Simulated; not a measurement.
# Calculated records

### K3RbCl4 (Rb on 25 % of the K sites, one arrangement): spectral function in the small cell's zone

The structure is orthorhombic, space group Cmmm (No. 65). Conventional cell: a = 8.990 Å, b = 12.713 Å, c = 4.495 Å, α = 90.00°, β = 90.00°, γ = 90.00°. Nearest to Rb lie 6 Cl at 3.22 to 3.23 Å. Nearest to K lie 6 Cl at 3.18 Å. Nearest to K lie 6 Cl at 3.13 Å. Nearest to Cl lie 5 K at 3.13 to 3.18 Å and 1 Rb at 3.22 Å. Nearest to Cl lie 4 K at 3.13 to 3.18 Å and 2 Rb at 3.23 Å. It derives from KCl. Farther neighbours and most contacts between anions are not listed.

* method: DFT, LDA, plane-wave PAW, default files, scalar-relativistic
* program: unnamed code
* settings of one run: cutoff 420 eV, 4×4×4 k-mesh, Fermi-Dirac occupations, smearing width 0.02 eV, photon energies (21.2, 100, 150, 1486.7, 5950) eV, gaussian fwhm 0.35 eV, lorentzian fwhm at zero 0.05 eV, lorentzian slope 0.03 eV per eV, sample temperature 77 K, light unpolarised, analyser angle 54.7 deg from the beam (unpolarised) or the polarisation (linear), emission gaussian fwhm 0.8 eV, DOS method Gaussian, spectral half width 0.05 eV, supercell matrix ([-2, 0, 0], [0, 0, 2], [0, 2, 0]), paw
* cost: 3 runs, 71 s in all on 4 threads of Intel Xeon Platinum 8488C (Sapphire Rapids), shared host (the runs of this entry)
* notes: The structure was built from a prototype and need not be the compound’s stable phase. The program’s warnings: gradients without spin orbit. Semilocal Kohn–Sham gaps are too small.
* least gap of the main run, on its meshes and path: 4.69 eV
* valence top among the solved points: 0.00 eV, weight 0.94 at (0.00, 0.00, 0.00) of the small cell's zone
* conduction bottom among the solved points: 4.69 eV, weight 0.99 at (0.00, 0.00, 0.00) of the small cell's zone
* weight of the stored levels near the edges (6 eV each way at most) held by levels of under half a state: 19 %, in 6.5 levels a point
* strongest listed peak within 13 eV of the zero, at 1486.7 eV: 10.6 eV binding, mostly K 3p
* strongest listed peak within 13 eV of the zero, at 21.2 eV: 0.3 eV binding, mostly Cl 3p

In K3RbCl4 (Rb on 25 % of the K sites, one arrangement), 66 % of the unfolded weight of the stored levels near the edges (6 eV each way at most) lies in levels of weight 0.8 or more, which follow one band of the small cell, and 19 % in levels under 0.5; close or degenerate levels can share a band's weight without a visible splitting, and the cell has a gap of 4.69 eV. At 1486.7 eV the valence spectrum has its highest listed peaks within 13 eV at 0.3 eV (Cl 3p), 7.9 eV (Rb 4p), 10.6 eV (K 3p) and 12.1 eV (Cl 3s).

[Hosts, paths, dates, database ids (printed as entryN), source tags and the programs' standing remarks are cut or masked in the printed files.]

[Maps of the electrostatic potential energy from the program leave out the sawtooth potential of an applied field or a dipole correction, so their vacuum need not be flat; work functions include it.]
